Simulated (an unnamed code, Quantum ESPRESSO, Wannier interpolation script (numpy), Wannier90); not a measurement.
# Do two codes agree on the Hall response of 1T TaS2 monolayer?, part 2 of 3

The same cell of 1T TaS2 monolayer goes through two programs. Which numbers are robust?

unnamed code, and Quantum ESPRESSO with Wannier90; PBE, plane waves, spinors with spin–orbit coupling; Wannier interpolation.

So far. Step 4 (Self-consistent run, the unnamed code): The run, held to time reversal, converged; its Fermi energy lies at 0.55 eV on this program's zero. Step 5 (Topological invariants): With an odd number of electrons, Kramers partners tie the last filled band to the next, so the system conducts and no index is defined.

**7. Berry-phase sums**

Level of this step: Wannier interpolation of PBE plane-wave DFT on spinors with spin-orbit coupling, PAW potentials; rigid bands, intrinsic parts (Wannier interpolation script (numpy)).

The spin Berry curvature peaks sharply where spin–orbit coupling splits states near the Fermi energy, so the sum is repeated on finer meshes, and a temperature smooths the occupation step.

A script picks the subspace from the projections, lowers the spread by a short descent, and takes spin and orbital operators from the orthonormalised projections. Pairs of states closer than 0.02 eV are damped in the spin and orbital sums (the key broadening serves the optics alone). Meshes are rounded to multiples of the Wannier mesh, and the results are averaged over the point group, which imposes its zeros and equalities. The tops of the windows are set anew from the energies on the Wannier mesh. The cell holds 16.2 Å along the normal, vacuum included. Logs give S/cm of that cell; tables and results give the sheet's conductance, and components with a current or field along the normal have no meaning.

The input, berry.in:

```
seed = w
model = projections
fermi_energy = 0.55349
temperature = 100
threads = 4
electrons = 17
meshes = 55 55 1  120 120 1  180 180 1
reduce_mesh = true
outer_window = -14.26 11.61
frozen_window = -14.26 3.55
subspace_iterations = 15
spread_steps = 150
start = atomic
broadening = 0.05
bands_file = bands.tsv
path = 0 0 0  0.5 -0 0  0.33333333 0.33333333 -0  0 0 0
check_window = 1.5
```

Command:

```console
python berry.py berry.in
```

What it wrote:

```text
Wannier interpolation of Berry-phase quantities

 bands 58, functions 28, k-points 25 (5 5 1), neighbours 8
 states in the outer window: 44 to 48; frozen: 22 to 22
 subspace: Omega_I = 38.8653 A^2 after 15 iterations; least singular value of the projections 3.32e-01; spread descent 150 steps; share on the trial orbitals 0.9864
 total spread 45.1966 A^2
   n      centre (A)                     spread (A^2)
   1    0.0000   -0.0001    8.0850     2.4560
   2   -0.0001    0.0003    8.0849     2.4555
   3    0.0001    0.0001    8.0850     2.9252
   4    0.0001   -0.0002    8.0850     2.9251
   5    0.0000    0.0000    8.0850     1.6671
   6   -0.0001    0.0001    8.0849     1.6672
[...]
sums are averaged over 24 operations of the point group (12 with time reversal)
 Fermi level of the model for 17 electrons at 100 K: 0.5516 eV (-2 meV from the typed one)

 bands on the path within 1.5 eV of the Fermi level: miss against the run's own, r.m.s. 27.0 meV, largest 120 meV (378 levels)
 model ready after 3 s

 anomalous Hall conductivity at the Fermi level (S/cm)
   mesh            T = 0: yz          zx          xy    |  T: yz          zx          xy       seconds   points summed
   55   55    1          0.0         0.0         0.0  |         0.0         0.0         0.0       1.2      3025
  120  120    1          0.0         0.0         0.0  |         0.0         0.0         0.0       0.6      1525
  180  180    1          0.0         0.0         0.0  |         0.0         0.0         0.0       1.2      3175
 mesh 55 55 1: spin Hall z:xy x:yz y:zx     -29.3     -10.4     -12.8; orbital      -1.4      89.5      26.2; Nernst   0.000   0.000   0.000
 mesh 120 120 1: spin Hall z:xy x:yz y:zx     -25.8     -10.0     -13.0; orbital      -4.0      90.0      25.9; Nernst   0.000   0.000   0.000
 mesh 180 180 1: spin Hall z:xy x:yz y:zx     -26.4     -10.0     -13.0; orbital      -4.1      90.0      26.7; Nernst   0.000   0.000   0.000
 largest part removed by the averaging on the shifted mesh 55 55 1 (noise of model and mesh): ahc 0, shc 26, ohc 9

 at the Fermi level, T = 100 K: states below 17.001, density of states 1.482 /eV a cell
[...]
plasma energies xx yy zz (eV):    3.359    3.359    0.000
[...]
spin Hall conductivity ((hbar/e) S/cm); rows current, columns field
   x        -8.4        0.0        0.0
             0.0        8.4      -10.0
             0.0       13.0        0.0
   y         0.0        8.4       10.0
             8.4        0.0        0.0
           -13.0        0.0        0.0
   z         0.0      -26.4        0.0
            26.4        0.0        0.0
             0.0        0.0        0.0
 orbital (atom-centred) Hall conductivity ((hbar/e) S/cm); rows current, columns field
   x      -123.4        0.0        0.0
             0.0      123.4       90.0
             0.0      -26.7        0.0
   y         0.0      123.4      -90.0
           123.4        0.0        0.0
            26.7        0.0        0.0
   z         0.0       -4.1        0.0
             4.1        0.0        0.0
             0.0        0.0        0.0
[...]
done after 6 s
```

The job ended after 6.3 s (4 threads of Intel Xeon Platinum 8559C (Emerald Rapids), shared host; peak memory 0.12 GiB).

The model follows the run's bands within 1.5 eV of the Fermi energy to 27 meV r.m.s. and 120 meV at worst, inside the 50 and 400 meV that were set as limits.

On the meshes from coarse to fine the spin Hall component z:xy at 100 K reads -0.122, -0.108 and -0.110 (hbar/e) e²/h. The value is small, and the last step changes it by about 0.003.

T = 100 K, mesh [180, 180, 1]. The spin Hall conductivity, z:xy by shift of the Fermi energy, zero at the neutral filling:

```
shift of the Fermi energy (eV)  spin Hall conductivity, z:xy ((hbar/e) e²/h)
                         -1.50                                          0.17
                         -1.40                                         0.174
                         -1.30                                         0.189
                         -1.20                                         0.207
                         -1.10                                         0.254
                         -1.00                                          0.27
                         -0.90                                         0.208
                         -0.80                                        -0.026
                         -0.65                                        -0.083
                         -0.55                                        -0.089
                         -0.45                                        -0.099
                         -0.35                                        -0.075
                         -0.25                                        -0.078
                         -0.15                                        -0.082
                         -0.05                                        -0.096
                          0.00                                         -0.11
                          0.05                                        -0.164
                          0.15                                        -0.174
                          0.25                                        -0.098
                          0.35                                        -0.146
                          0.45                                        -0.147
                          0.55                                        -0.149
                          0.65                                        -0.191
                          0.80                                        -0.334
                          0.90                                        -0.341
                          1.00                                        -0.355
                          1.10                                        -0.331
                          1.20                                        -0.267
                          1.30                                        -0.247
                          1.40                                        -0.052
                          1.50                                         0.051
```

**8. Self-consistent run, Quantum ESPRESSO**

The second program starts from the same cell.

The input, scf.in:

```
&control
  calculation = 'scf', prefix = 'w', outdir = './tmp', pseudo_dir = './pseudo'
/
&system
  ibrav = 0, nat = 3, ntyp = 2
  ecutwfc = 59
  occupations = 'smearing', smearing = 'fd', degauss = 0.003675
  nbnd = 39
  noncolin = .true., lspinorb = .true.
/
&electrons
  conv_thr = 1e-09, mixing_beta = 0.1, mixing_mode = 'plain', electron_maxstep = 100
/
CELL_PARAMETERS angstrom
 3.38219653 0.00000000 0.00000000
 -1.69109827 2.92906812 -0.00000000
 0.00000000 -0.00000000 16.17000000
ATOMIC_SPECIES
 Ta 1.0 Ta.upf
 S 1.0 S.upf
ATOMIC_POSITIONS crystal
 Ta 0.00000000 -0.00000000 0.50000000
 S 0.33333333 0.66666667 0.59475214
 S 0.66666667 0.33333333 0.40524786
K_POINTS automatic
 7 7 1 0 0 0
```

Command:

```console
OMP_NUM_THREADS=1 mpirun -n 4 pw.x -nk 4 -in scf.in > scf.out
```

What it wrote:

```text
[excerpt: banner, timings and solver notes left out]
Program PWSCF v.7.5 starts
     bravais-lattice index     =            0
     lattice parameter (alat)  =       6.3914  a.u.
     unit-cell volume          =    1081.0230 (a.u.)^3
     number of atoms/cell      =            3
     number of atomic types    =            2
     number of electrons       =        25.00
     number of Kohn-Sham states=           39
[...]
Called by electrons:
     Called by c_bands:
     Called by *egterg:
     Called by h_psi:
     General routines
     Parallel routines
=------------------------------------------------------------------------------=
   JOB DONE.
=------------------------------------------------------------------------------=
=------------------------------------------------------------------------------=
   JOB DONE.
=------------------------------------------------------------------------------=
[key lines of the parts left out:]
!    total energy              =    -174.83784661 Ry
the Fermi energy is     0.5443 ev
convergence has been achieved in  16 iterations
```

Numbers from this step:

- Fermi energy: 0.5443 eV

The run, held to time reversal, converged; its Fermi energy lies at 0.54 eV on this program's zero.

**9. Non-self-consistent run**

This interface needs every point of a uniform mesh, without symmetry, and many empty states for the outer window.

The input, nscf.in:

```
&control
  calculation = 'nscf', prefix = 'w', outdir = './tmp', pseudo_dir = './pseudo', verbosity = 'low'
/
&system
  ibrav = 0, nat = 3, ntyp = 2
  ecutwfc = 59
  occupations = 'smearing', smearing = 'fd', degauss = 0.003675
  nbnd = 102
  noncolin = .true., lspinorb = .true.
  nosym = .true., noinv = .true.
/
&electrons
  conv_thr = 1e-09, mixing_beta = 0.1, mixing_mode = 'plain', electron_maxstep = 100, diago_full_acc = .true.
/
CELL_PARAMETERS angstrom
 3.38219653 0.00000000 0.00000000
 -1.69109827 2.92906812 -0.00000000
 0.00000000 -0.00000000 16.17000000
ATOMIC_SPECIES
 Ta 1.0 Ta.upf
 S 1.0 S.upf
ATOMIC_POSITIONS crystal
 Ta 0.00000000 -0.00000000 0.50000000
 S 0.33333333 0.66666667 0.59475214
 S 0.66666667 0.33333333 0.40524786
K_POINTS crystal
25
 0.0000000000 0.0000000000 0.0000000000 0.04000000
 0.0000000000 0.2000000000 0.0000000000 0.04000000
 0.0000000000 0.4000000000 0.0000000000 0.04000000
 ... (the rest of the uniform mesh)
```

Command:

```console
OMP_NUM_THREADS=1 mpirun -n 4 pw.x -nk 4 -in nscf.in > nscf.out
```

What it wrote:

```text
[excerpt: banner, timings and solver notes left out]
[banner, memory and clock lines left out]
     bravais-lattice index     =            0
     lattice parameter (alat)  =       6.3914  a.u.
     unit-cell volume          =    1081.0230 (a.u.)^3
     number of atoms/cell      =            3
     number of atomic types    =            2
     number of electrons       =        25.00
     number of Kohn-Sham states=          102
     kinetic-energy cutoff     =      59.0000  Ry
     charge density cutoff     =     236.0000  Ry
[...]
14.5624  14.5624  14.7162  14.7162  15.1952  15.1952  15.5597  15.5597
    15.6808  15.6808  15.7084  15.7084  16.2362  16.2362  17.0100  17.0100
    17.7958  17.7958  18.0161  18.0161  18.7427  18.7427  19.2809  19.2809
    19.4296  19.4296  19.9334  19.9334  19.9473  19.9473  20.5921  20.5921
    20.7571  20.7571  22.2005  22.2005  22.3808  22.3808
     the Fermi energy is     0.5495 ev
     (compare with:     0.5443 eV, computed in scf)
     XML data file, pseudopotentials, collected wavefunctions
```

**10. The interface to Wannier90**

Overlaps between neighbouring points give spreads and the position operator; the spin matrices serve the spin current.

The input, pw2wan.in:

```
&inputpp
  outdir = './tmp', prefix = 'w', seedname = 'w'
  write_mmn = .true., write_amn = .true., write_spn = .true., spn_formatted = .true.
/
```

Command:

```console
OMP_NUM_THREADS=1 mpirun -n 4 pw2wannier90.x -in pw2wan.in > pw2wannier90.out
```

What it wrote:

```text
[excerpt: banner, timings and solver notes left out]
[banner, memory and clock lines left out]
     Reading nscf_save data
     ./tmp/w.save/
     IMPORTANT: XC functional enforced from input :
     Exchange-correlation= PBE
                           (   1   4   3   4   0   0   0)
     Any further DFT definition will be discarded
     Please, verify this is what you really want
     Reading collected, re-writing distributed wavefunctions
      Spin CASE ( non-collinear )
  Wannier mode is: standalone
  -----------------
  *** Reading nnkp
  -----------------
[...]
0.000000    0.000000    2.390458  2  1  1    1.000000
[... cut ...]
  *** Compute  A projections
  Number of local k points =       25
  AMN calculated
  ---------------
  *** Compute  M
  ---------------
  Number of local k points =       25
  MMN calculated
  ------------------
  *** Compute  Spin
  ------------------
  Number of local k points =       25
  SPIN calculated
  *** Orbital terms are not computed
  *** SHC terms are not computed
  ----------------
  *** Write bands
  ----------------
  *** Plot info is not printed
  *** Parity info is not printed
  ------------
  *** Stop pp
  ------------
     Internal routines:
     Internal routines:
```

**11. Wannier90**

The subspace is chosen for smoothness across the zone with the frozen states kept; with no localisation steps the functions are the projections of the trial orbitals on that subspace.

The input, w.win:

```
num_wann = 28
num_bands = 94
exclude_bands = 1-8
dis_win_max = 21.36
dis_froz_max = 3.54
dis_num_iter = 100
dis_conv_tol = 1e-7
dis_mix_ratio = 0.8
num_iter = 0
conv_tol = 1e-6
conv_window = 4
num_print_cycles = 50
guiding_centres = true
spinors = true
spn_formatted = true
write_u_matrices = true
begin projections
f=0.000000,-0.000000,0.500000:s;d
f=0.333333,0.666667,0.594752:s;p
f=0.666667,0.333333,0.405248:s;p
end projections
begin unit_cell_cart
ang
 3.38219653 0.00000000 0.00000000
 -1.69109827 2.92906812 -0.00000000
 0.00000000 -0.00000000 16.17000000
end unit_cell_cart
begin atoms_frac
Ta 0.00000000 -0.00000000 0.50000000
S 0.33333333 0.66666667 0.59475214
S 0.66666667 0.33333333 0.40524786
end atoms_frac
mp_grid = 5 5 1
begin kpoints
 0.0000000000 0.0000000000 0.0000000000
 0.0000000000 0.2000000000 0.0000000000
 0.0000000000 0.4000000000 0.0000000000
 ... (the rest of the uniform mesh)
end kpoints
```

Command:

```console
OMP_NUM_THREADS=1 mpirun -n 4 wannier90.x w > wannier90.out
```

What it wrote:

```text
[excerpt: banners, tables of k-points and intermediate centres left out]
                                    SYSTEM
                                    ------
                              Lattice Vectors (Ang)
                    a_1     3.382197   0.000000   0.000000
                    a_2    -1.691098   2.929068  -0.000000
                    a_3     0.000000  -0.000000  16.170000
                   Unit Cell Volume:     160.19108  (Ang^3)
                        Reciprocal-Space Vectors (Ang^-1)
                    b_1     1.857723   1.072557   0.000000
[...]
 All done: wannier90 exiting
```

This step gave:

```
gauge-invariant spread : 33.02 Å²
diagonal spread        : 0.02764 Å²
off-diagonal spread    : 9.433 Å²
total spread           : 42.48 Å²
```

Interpolated by postw90 (geninterp) along a path through the zone, the model misses the run's bands near the Fermi energy by 31 meV r.m.s. (110 meV at most).

(Part 2 of 3 ends here.)

[Logs and program files are shortened in this print: banners, set-up blocks, solver, clock and traceback lines can be left out without a mark of their own.]

[Logs are printed without paths, hosts, clocks, repeated set-up lines and the standing remarks that a program may print on its own settings, such as how far it seeks lower states.]

[Hosts, paths, dates, database ids (printed as entryN), source tags and the programs' standing remarks are cut or masked in the printed files.]

[Where a cell is said to come from a database of computed structures, the database is the Materials Project.]

[Lattice constants of own cells that a recipe calls measured were typed without a cited source.]
